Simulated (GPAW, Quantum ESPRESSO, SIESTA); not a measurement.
# zincblende GaP: pressure against volume, fitted and tested on a withheld row

System: zincblende GaP, 1 Ga and 1 P in the cell, space group F-43m.

Method: Kohn-Sham DFT, PBE, GBRV 1.5 ultrasoft pseudopotentials, plane waves (Quantum ESPRESSO 7.5). Settings shared by all rows: setting pp gbrv-pbe-1.5, setting xc PBE, setting ecut 45, setting ecutrho 270, setting stress on, setting alpha 0.7, setting mix plain, setting width 0.01, setting sym 1, setting ε 1.00e-8, setting k (7, 7, 7), 7×7×7 k-mesh.

Each row is one run; the cell is scaled evenly and the fractional positions agree within 0.0002.

Results; the value marked ? is withheld (times on 2 MPI ranks of Arm Neoverse N1, shared host):

```csv
volume (Å³/atom),pressure (GPa),time
19.238,7.02,9.4 s
19.656,4.85,9.2 s
20.074,2.84,9.2 s
20.492,1.04,9.4 s
20.911,-0.52,9.6 s
21.329,-1.93,9.7 s
21.747,-3.23,9.7 s
22.165,?,14 s
22.583,-5.40,14 s
```

Q: Choose a law, fit it, and give the withheld pressure (volume = 22.165 Å³/atom).

**Law.** The bulk modulus is B = −dP/d ln V, and it changes with volume, so the pressure is fitted as a parabola in u = ln(V/20.911). In symbols, P = c0 + c1 u + c2 u², with pressure in GPa.

**Fit.** Least squares on 8 rows gives c0 = -0.52738, c1 = -76.1529 and c2 = 170.157.

```csv
volume (Å³/atom),u,computed,fit,computed − fit
19.238,-0.083388,7.02,7.006,0.014
19.656,-0.061893,4.85,4.838,0.012
20.074,-0.04085,2.84,2.867,-0.027
20.492,-0.020241,1.04,1.084,-0.044
20.911,0,-0.52,-0.527,0.007
21.329,0.019792,-1.93,-1.968,0.038
21.747,0.0392,-3.23,-3.251,0.021
22.583,0.076922,-5.40,-5.378,-0.022
```

At V = 20.911, where u = 0, the slope gives B = −dP/d ln V = 76.2 GPa. The fit crosses zero pressure at u = -0.00682, V = 20.77 Å³/atom.

**Prediction.** At volume = 22.165 Å³/atom, u = 0.058239, so the law predicts -4.385 GPa. The computed value is -4.40 GPa, 0.015 below the prediction (0.3 % of it). The row lies between fitted rows, so this is an interpolation. The miss is smaller than the rms residual of the fit, 0.026.

[Logs are printed without paths, hosts, clocks, repeated set-up lines and the standing remarks that a program may print on its own settings, such as how far it seeks lower states.]

[Hosts, paths, dates, database ids (printed as entryN), source tags and the programs' standing remarks are cut or masked in the printed files.]
